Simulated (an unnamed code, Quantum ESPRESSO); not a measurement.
# 1T-MgF2, 1 layer in a field-effect set-up, part 3 of 8

Aim: where the induced charge goes and how the bands change when 1T-MgF2, 1 layer is doped by a gate.

Quantum ESPRESSO 7.5; plane-wave DFT, LDA, GBRV ultrasoft pseudopotentials; geometry by the unnamed code with PAW datasets.

So far. Step 3 (Self-consistent run: neutral sheet, no gate): The run needed 14 iterations to bring the estimated error under 1e-07 Ry.

### Step 6. Band structure: neutral sheet, no gate

The density is frozen and the levels are solved along a path.

Input file g0.bands.in:

```
&control
  prefix = 'g0.bands'
  outdir = './out'
  pseudo_dir = './pseudo'
  calculation = 'bands'
  tefield = .true.
  dipfield = .true.
/
&system
  ibrav = 0
  nat = 3
  ntyp = 2
  ecutwfc = 40
  ecutrho = 200
  occupations = 'smearing'
  smearing = 'fd'
  degauss = 0.004
  edir = 3
  emaxpos = 0.231812
  eopreg = 0.01
  eamp = 0.0
  nbnd = 18
/
&electrons
  conv_thr = 1e-07
  mixing_beta = 0.4
  electron_maxstep = 120
  mixing_mode = 'local-TF'
/
ATOMIC_SPECIES
  F   18.9984  f_lda_v1.4.uspp.F.UPF
  Mg  24.3050  mg_lda_v1.4.uspp.F.UPF
CELL_PARAMETERS angstrom
  3.10897966764449 0.00000000000000 -0.00000000000000
  -1.55448983382225 2.69245537202943 0.00000000000000
  -0.00000000000000 0.00000000000000 23.78885438200000
ATOMIC_POSITIONS crystal
  F   0.666666666667 0.333333333333 0.460363033440
  Mg  -0.000000000000 0.000000000000 0.499999999119
  F   0.333333333333 0.666666666667 0.539636967441
K_POINTS crystal_b
4
  0.0000000000 0.0000000000 0.0000000000 14
  0.5000000000 0.0000000000 0.0000000000 14
  0.3333333333 0.3333333333 0.0000000000 14
  0.0000000000 0.0000000000 0.0000000000 1
```

Command:

```sh
$ cp -r out/g0.save out/g0.bands.save
$ cp out/g0.xml out/g0.bands.xml
$ OMP_NUM_THREADS=1 mpirun -n 4 pw.x -nk 4 -in g0.bands.in > g0.bands.out
```

Output:

```text
[banner, memory and clock lines left out]
Program PWSCF v.7.5 starts

          URL

     Presently no symmetry can be used with electric field

     Atomic positions and unit cell read from directory:
     ./out/g0.bands.save/

     G-vector sticks info

     bravais-lattice index     =            0
     lattice parameter (alat)  =       5.8751  a.u.
     unit-cell volume          =    1343.8058 (a.u.)^3
     number of atoms/cell      =            3
     number of atomic types    =            2
     number of electrons       =        24.00
     number of Kohn-Sham states=           18
     kinetic-energy cutoff     =      40.0000  Ry
     charge density cutoff     =     200.0000  Ry
     Exchange-correlation=  SLA  PZ   NOGX NOGC
                           (   1   1   0   0   0   0   0)

     celldm(1)=   5.875120  celldm(2)=   0.000000  celldm(3)=   0.000000
     celldm(4)=   0.000000  celldm(5)=   0.000000  celldm(6)=   0.000000

     crystal axes: (cart. coord. in units of alat)
               a(1) = (   1.000000   0.000000  -0.000000 )
               a(2) = (  -0.500000   0.866025   0.000000 )
               a(3) = (  -0.000000   0.000000   7.651660 )

     reciprocal axes: (cart. coord. in units 2 pi/alat)
               b(1) = (  1.000000  0.577350  0.000000 )
               b(2) = ( -0.000000  1.154701 -0.000000 )
               b(3) = (  0.000000  0.000000  0.130691 )

     PseudoPot. # 1 for F  read from file:
     ./pseudo/f_lda_v1.4.uspp.F.UPF
     Pseudo is Ultrasoft, Zval =  7.0
     Generated by new atomic code, or converted to UPF format
     Using radial grid of  799 points,  4 beta functions with:
                l(1) =   0
                l(2) =   0
                l(3) =   1
                l(4) =   1
     Q(r) pseudized with  8 coefficients,  rinner =    0.950   0.950   0.950

     PseudoPot. # 2 for Mg read from file:
     ./pseudo/mg_lda_v1.4.uspp.F.UPF
     Pseudo is Ultrasoft, Zval = 10.0
     Generated by new atomic code, or converted to UPF format
     Using radial grid of  821 points,  7 beta functions with:
                l(1) =   0
                l(2) =   0
                l(3) =   0
                l(4) =   1
                l(5) =   1
                l(6) =   2
                l(7) =   2
     Q(r) pseudized with  8 coefficients,  rinner =    1.200   1.200   1.200
                                                       1.200   1.200

     atomic species   valence    mass     pseudopotential
     F                 7.00    18.99840     F ( 1.00)
     Mg               10.00    24.30500     Mg( 1.00)

     No symmetry found

   Cartesian axes

     site n.     atom                  positions (alat units)
         1        F      tau(   1) = (   0.5000000   0.2886751   3.5225413  )
         2        Mg     tau(   2) = (  -0.0000000   0.0000000   3.8258298  )
         3        F      tau(   3) = (  -0.0000000   0.5773503   4.1291184  )

     number of k points=    43  Fermi-Dirac smearing, width (Ry)=  0.0040
                       cart. coord. in units 2pi/alat
        k(    1) = (   0.0000000   0.0000000   0.0000000), wk =   0.0465116
        k(    2) = (   0.0357143   0.0206197   0.0000000), wk =   0.0465116
        k(    3) = (   0.0714286   0.0412393   0.0000000), wk =   0.0465116
        k(    4) = (   0.1071429   0.0618590   0.0000000), wk =   0.0465116
        k(    5) = (   0.1428571   0.0824786   0.0000000), wk =   0.0465116
        k(    6) = (   0.1785714   0.1030983   0.0000000), wk =   0.0465116
        k(    7) = (   0.2142857   0.1237179   0.0000000), wk =   0.0465116
        k(    8) = (   0.2500000   0.1443376   0.0000000), wk =   0.0465116
        k(    9) = (   0.2857143   0.1649572   0.0000000), wk =   0.0465116
        k(   10) = (   0.3214286   0.1855769   0.0000000), wk =   0.0465116
        k(   11) = (   0.3571429   0.2061965   0.0000000), wk =   0.0465116
        k(   12) = (   0.3928571   0.2268162   0.0000000), wk =   0.0465116
        k(   13) = (   0.4285714   0.2474358   0.0000000), wk =   0.0465116
        k(   14) = (   0.4642857   0.2680555   0.0000000), wk =   0.0465116
        k(   15) = (   0.5000000   0.2886751   0.0000000), wk =   0.0465116
        k(   16) = (   0.4880952   0.3092948   0.0000000), wk =   0.0465116
        k(   17) = (   0.4761905   0.3299144   0.0000000), wk =   0.0465116
        k(   18) = (   0.4642857   0.3505341   0.0000000), wk =   0.0465116
        k(   19) = (   0.4523810   0.3711537   0.0000000), wk =   0.0465116
        k(   20) = (   0.4404762   0.3917734   0.0000000), wk =   0.0465116
        k(   21) = (   0.4285714   0.4123930   0.0000000), wk =   0.0465116
        k(   22) = (   0.4166667   0.4330127   0.0000000), wk =   0.0465116
        k(   23) = (   0.4047619   0.4536324   0.0000000), wk =   0.0465116
        k(   24) = (   0.3928571   0.4742520   0.0000000), wk =   0.0465116
        k(   25) = (   0.3809524   0.4948717   0.0000000), wk =   0.0465116
        k(   26) = (   0.3690476   0.5154913   0.0000000), wk =   0.0465116
        k(   27) = (   0.3571429   0.5361110   0.0000000), wk =   0.0465116
        k(   28) = (   0.3452381   0.5567306   0.0000000), wk =   0.0465116
        k(   29) = (   0.3333333   0.5773503   0.0000000), wk =   0.0465116
        k(   30) = (   0.3095238   0.5361110   0.0000000), wk =   0.0465116
        k(   31) = (   0.2857143   0.4948717   0.0000000), wk =   0.0465116
        k(   32) = (   0.2619048   0.4536324   0.0000000), wk =   0.0465116
        k(   33) = (   0.2380952   0.4123930   0.0000000), wk =   0.0465116
        k(   34) = (   0.2142857   0.3711537   0.0000000), wk =   0.0465116
        k(   35) = (   0.1904762   0.3299144   0.0000000), wk =   0.0465116
        k(   36) = (   0.1666667   0.2886751   0.0000000), wk =   0.0465116
        k(   37) = (   0.1428571   0.2474358   0.0000000), wk =   0.0465116
        k(   38) = (   0.1190476   0.2061965   0.0000000), wk =   0.0465116
        k(   39) = (   0.0952381   0.1649572   0.0000000), wk =   0.0465116
        k(   40) = (   0.0714286   0.1237179   0.0000000), wk =   0.0465116
        k(   41) = (   0.0476190   0.0824786   0.0000000), wk =   0.0465116
        k(   42) = (   0.0238095   0.0412393   0.0000000), wk =   0.0465116
        k(   43) = (   0.0000000   0.0000000   0.0000000), wk =   0.0465116

     Dense  grid:    64085 G-vectors     FFT dimensions: (  27,  27, 216)

     Smooth grid:    45907 G-vectors     FFT dimensions: (  24,  24, 192)

     The potential is recalculated from file :
     ./out/g0.bands.save/charge-density

     negative rho (up, down):  3.035E-04 0.000E+00

     Adding external electric field

     Computed dipole along edir(3) :
[...]
3.8871   4.8506

          k = 0.3214 0.1856 0.0000 (  5744 PWs)   bands (ev):

   -78.1537 -45.6184 -45.6070 -45.5870 -27.6121 -27.1450 -10.6614 -10.2786
    -9.5008  -8.9875  -8.7271  -8.2307   1.8280   2.9059   3.7846   4.1864
     4.3135   5.2747

          k = 0.3571 0.2062 0.0000 (  5748 PWs)   bands (ev):

   -78.1533 -45.6234 -45.6060 -45.5880 -27.5520 -27.1608 -10.8029 -10.3504
    -9.5327  -8.9312  -8.7469  -8.2714   2.3117   3.3282   4.2812   4.6738
     4.7790   5.7217

          k = 0.3929 0.2268 0.0000 (  5748 PWs)   bands (ev):

   -78.1530 -45.6276 -45.6052 -45.5889 -27.4962 -27.1795 -10.9217 -10.4096
    -9.5591  -8.8628  -8.7634  -8.3228   2.8023   3.7682   4.8246   5.2006
     5.2720   5.8288

          k = 0.4286 0.2474 0.0000 (  5754 PWs)   bands (ev):

   -78.1528 -45.6308 -45.6046 -45.5895 -27.4478 -27.1998 -11.0110 -10.4537
    -9.5787  -8.7908  -8.7759  -8.3803   3.2916   4.1967   5.3693   5.4087
     5.7371   5.8224

          k = 0.4643 0.2681 0.0000 (  5764 PWs)   bands (ev):

   -78.1527 -45.6328 -45.6042 -45.5899 -27.4124 -27.2177 -11.0663 -10.4809
    -9.5908  -8.7837  -8.7279  -8.4336   3.7642   4.4745   5.1162   5.6518
     6.1282   6.4186

          k = 0.5000 0.2887 0.0000 (  5764 PWs)   bands (ev):

   -78.1526 -45.6335 -45.6040 -45.5901 -27.3986 -27.2255 -11.0850 -10.4901
    -9.5949  -8.7864  -8.6994  -8.4587   4.1022   4.3490   5.2176   5.4446
     6.7419   6.7994

          k = 0.4881 0.3093 0.0000 (  5760 PWs)   bands (ev):

   -78.1526 -45.6334 -45.6040 -45.5903 -27.3979 -27.2256 -11.0817 -10.4886
    -9.6039  -8.7971  -8.6924  -8.4563   4.1146   4.3561   5.2226   5.4523
     6.7492   6.8080

          k = 0.4762 0.3299 0.0000 (  5764 PWs)   bands (ev):

   -78.1526 -45.6330 -45.6040 -45.5908 -27.3958 -27.2257 -11.0719 -10.4841
    -9.6306  -8.8236  -8.6771  -8.4496   4.1514   4.3768   5.2375   5.4753
     6.7709   6.8338

          k = 0.4643 0.3505 0.0000 (  5770 PWs)   bands (ev):

   -78.1526 -45.6325 -45.6039 -45.5918 -27.3922 -27.2261 -11.0556 -10.4770
    -9.6733  -8.8589  -8.6597  -8.4395   4.2118   4.4101   5.2624   5.5132
     6.8064   6.8769

          k = 0.4524 0.3712 0.0000 (  5768 PWs)   bands (ev):

   -78.1525 -45.6317 -45.6039 -45.5931 -27.3873 -27.2267 -11.0331 -10.4674
    -9.7295  -8.9001  -8.6420  -8.4277   4.2942   4.4542   5.2972   5.5655
     6.8547   6.9371

          k = 0.4405 0.3918 0.0000 (  5766 PWs)   bands (ev):

   -78.1525 -45.6308 -45.6038 -45.5947 -27.3811 -27.2277 -11.0046 -10.4559
    -9.7966  -8.9456  -8.6244  -8.4157   4.3967   4.5069   5.3421   5.6305
     6.9138   7.0143

          k = 0.4286 0.4124 0.0000 (  5766 PWs)   bands (ev):

   -78.1524 -45.6297 -45.6037 -45.5966 -27.3737 -27.2293 -10.9704 -10.4430
    -9.8719  -8.9940  -8.6068  -8.4049   4.5165   4.5659   5.3971   5.7052
     6.9805   7.1086

          k = 0.4167 0.4330 0.0000 (  5768 PWs)   bands (ev):

   -78.1524 -45.6284 -45.6036 -45.5988 -27.3651 -27.2315 -10.9310 -10.4296
    -9.9525  -9.0434  -8.5890  -8.3965   4.6292   4.6504   5.4625   5.7845
     7.0501   7.2196

          k = 0.4048 0.4536 0.0000 (  5758 PWs)   bands (ev):

   -78.1523 -45.6269 -45.6034 -45.6011 -27.3554 -27.2345 -10.8870 -10.4165
   -10.0358  -9.0919  -8.5707  -8.3912   4.6951   4.7944   5.5384   5.8600
     7.1191   7.3240

          k = 0.3929 0.4743 0.0000 (  5766 PWs)   bands (ev):

   -78.1523 -45.6253 -45.6035 -45.6033 -27.3449 -27.2387 -10.8390 -10.4047
   -10.1192  -9.1376  -8.5519  -8.3898   4.7622   4.9438   5.6247   5.9193
     7.1895   7.4350

          k = 0.3810 0.4949 0.0000 (  5784 PWs)   bands (ev):

   -78.1522 -45.6235 -45.6061 -45.6032 -27.3335 -27.2441 -10.7884 -10.3954
   -10.1999  -9.1784  -8.5324  -8.3925   4.8293   5.0939   5.7202   5.9471
     7.2707   7.5612

          k = 0.3690 0.5155 0.0000 (  5792 PWs)   bands (ev):

   -78.1522 -45.6217 -45.6086 -45.6031 -27.3214 -27.2509 -10.7369 -10.3894
   -10.2748  -9.2122  -8.5122  -8.3997   4.8951   5.2401   5.8210   5.9300
     7.3748   7.6990

          k = 0.3571 0.5361 0.0000 (  5774 PWs)   bands (ev):

   -78.1522 -45.6197 -45.6111 -45.6031 -27.3087 -27.2595 -10.6880 -10.3873
   -10.3389  -9.2373  -8.4913  -8.4112   4.9572   5.3793   5.8632   5.9182
     7.5101   7.8422

          k = 0.3452 0.5567 0.0000 (  5776 PWs)   bands (ev):

   -78.1521 -45.6177 -45.6134 -45.6030 -27.2957 -27.2698 -10.6497 -10.3896
   -10.3838  -9.2527  -8.4697  -8.4272   5.0094   5.5102   5.7551   5.9950
     7.6763   7.9760

          k = 0.3333 0.5774 0.0000 (  5766 PWs)   bands (ev):

   -78.1521 -45.6156 -45.6156 -45.6030 -27.2836 -27.2810 -10.6347 -10.3964
   -10.3952  -9.2578  -8.4482  -8.4469   5.0345   5.6310   5.6326   6.0264
     7.8577   7.8584

          k = 0.3095 0.5361 0.0000 (  5780 PWs)   bands (ev):

   -78.1522 -45.6193 -45.6114 -45.6031 -27.3136 -27.2552 -10.6720 -10.4161
   -10.3221  -9.2387  -8.5001  -8.4020   4.8470   5.5363   5.7541   5.9542
     7.4564   7.5640

          k = 0.2857 0.4949 0.0000 (  5772 PWs)   bands (ev):

   -78.1523 -45.6217 -45.6073 -45.6032 -27.3541 -27.2288 -10.7158 -10.4368
   -10.2003  -9.1879  -8.5662  -8.3557   4.3651   5.3232   5.6776   6.1401
     6.6569   7.0071

          k = 0.2619 0.4536 0.0000 (  5760 PWs)   bands (ev):

   -78.1525 -45.6226 -45.6049 -45.6020 -27.4038 -27.2039 -10.7259 -10.4450
   -10.0719  -9.1167  -8.6419  -8.3101   3.7879   4.7380   5.8598   5.9269
     6.2325   6.2947

          k = 0.2381 0.4124 0.0000 (  5768 PWs)   bands (ev):

   -78.1528 -45.6218 -45.6051 -45.5985 -27.4620 -27.1812 -10.6953 -10.4304
    -9.9486  -9.0357  -8.7219  -8.2674   3.1828   4.1390   5.1549   5.5471
     5.6155   6.2071

          k = 0.2143 0.3712 0.0000 (  5774 PWs)   bands (ev):

   -78.1531 -45.6194 -45.6060 -45.5949 -27.5270 -27.1614 -10.6262 -10.3864
    -9.8355  -8.9529  -8.7995  -8.2299   2.5770   3.5668   4.4948   4.8959
     4.9973   5.9674

          k = 0.1905 0.3299 0.0000 (  5760 PWs)   bands (ev):

   -78.1536 -45.6155 -45.6072 -45.5916 -27.5966 -27.1448 -10.5268 -10.3104
    -9.7345  -8.8743  -8.8668  -8.2008   1.9860   3.0380   3.9006   4.3077
     4.4325   5.4102

          k = 0.1667 0.2887 0.0000 (  5748 PWs)   bands (ev):

   -78.1540 -45.6104 -45.6085 -45.5886 -27.6683 -27.1315 -10.4122 -10.2028
    -9.6431  -8.9153  -8.8033  -8.1834   1.4203   2.5605   3.3742   3.7853
     3.9259   4.8984

          k = 0.1429 0.2474 0.0000 (  5722 PWs)   bands (ev):

   -78.1545 -45.6098 -45.6045 -45.5861 -27.7389 -27.1213 -10.3030 -10.0670
    -9.5548  -8.9364  -8.7421  -8.1813   0.8890   2.1385   2.9167   3.3301
     3.4810   4.4443

          k = 0.1190 0.2062 0.0000 (  5714 PWs)   bands (ev):

   -78.1550 -45.6112 -45.5983 -45.5840 -27.8052 -27.1138 -10.2205  -9.9089
    -9.4642  -8.9229  -8.6913  -8.1973   0.4013   1.7752   2.5287   2.9426
     3.1006   4.0527

          k = 0.0952 0.1650 0.0000 (  5686 PWs)   bands (ev):

   -78.1555 -45.6124 -45.5923 -45.5823 -27.8644 -27.1087 -10.1737  -9.7371
    -9.3779  -8.8698  -8.6508  -8.2328  -0.0313   1.4728   2.2108   2.6238
     2.7868   3.7268

          k = 0.0714 0.1237 0.0000 (  5686 PWs)   bands (ev):

   -78.1559 -45.6135 -45.5870 -45.5810 -27.9135 -27.1054 -10.1561  -9.5637
    -9.3111  -8.7829  -8.6204  -8.2862  -0.3945   1.2339   1.9633   2.3743
     2.5412   3.4695

          k = 0.0476 0.0825 0.0000 (  5688 PWs)   bands (ev):

   -78.1562 -45.6143 -45.5829 -45.5801 -27.9504 -27.1034 -10.1544  -9.4052
    -9.2693  -8.6864  -8.5996  -8.3504  -0.6719   1.0609   1.7864   2.1952
     2.3651   3.2836

          k = 0.0238 0.0412 0.0000 (  5679 PWs)   bands (ev):

   -78.1564 -45.6148 -45.5802 -45.5795 -27.9732 -27.1024 -10.1577  -9.2866
    -9.2475  -8.6123  -8.5881  -8.4081  -0.8469   0.9559   1.6802   2.0874
     2.2592   3.1711

          k = 0.0000 0.0000 0.0000 (  5689 PWs)   bands (ev):

   -78.1564 -45.6150 -45.5793 -45.5793 -27.9809 -27.1021 -10.1595  -9.2409
    -9.2409  -8.5848  -8.5848  -8.4327  -0.9068   0.9207   1.6447   2.0513
     2.2238   3.1334

     XML data file, pseudopotentials, collected wavefunctions

[key lines of the parts left out:]
Dipole field         -0.0000 Ry au,
```

Hardware: 4 MPI ranks of Arm Neoverse V2, shared host.

Numbers from this step:

- valence top, on the run's zero: -8.181 eV
- conduction bottom, on the run's zero: -0.9068 eV
- gap by band count: 7.274 eV

Band numbers count within the set of bands kept for display. Electronic bands along the path, in eV, zero at the highest filled level of the SCF mesh; v1 is the highest filled band, c1 the lowest empty one:

```csv
point,v4,v3,v2,v1
Γ,-1.06,-0.40,-0.40,-0.25
halfway,-1.24,-0.85,-0.50,-0.01
M,-1.41,-0.60,-0.52,-0.28
halfway,-1.77,-0.86,-0.41,-0.21
K,-2.21,-1.08,-0.27,-0.26
halfway,-1.46,-0.73,-0.62,0.00
Γ,-1.06,-0.40,-0.40,-0.25
```

The electronic bands as a text plot (rows in eV):

```
   -0.1 |     **********                       **************
   -0.2 | ****          ***      *******  *****              ***
   -0.3 |*                 ******     ******                    *
   -0.4 |**********             ******      ***          ********
   -0.5 |    *     *************               **     ***  ***
   -0.7 |     **        ***  ****                *****   **
   -0.8 |       *** ****         **              ** *****
   -0.9 |          *               ***        ***
   -1.0 |****                         ********               ****
   -1.1 | *********                                      **** **
   -1.3 |    *     ****                                 *    *
   -1.4 |              *********                      **   **
   -1.5 |     **                *                  ***   **
   -1.6 |       *                **              **
   -1.8 |        **                *           **       *
   -1.9 |          *                *         *       **
   -2.0 |********   *                *      **      **  *********
   -2.1 |        **  ***              **  **       *  **
   -2.2 |          *    ***     ******************* **
   -2.4 |           *      *****                   *
   -2.5 |            **                ******* ****
   -2.6 |              *             **       *
   -2.7 |               **         **
   -2.8 |                 *********
         Γ                   M           K                      Γ
```

(Part 3 of 8 ends here.)

[Logs are printed without paths, hosts, clocks, repeated set-up lines and the standing remarks that a program may print on its own settings, such as how far it seeks lower states.]

[Hosts, paths, dates, database ids (printed as entryN), source tags and the programs' standing remarks are cut or masked in the printed files.]

[Maps of the electrostatic potential energy from the unnamed code leave out the sawtooth potential of an applied field or a dipole correction, so their vacuum need not be flat; planar profiles and work functions include it.]
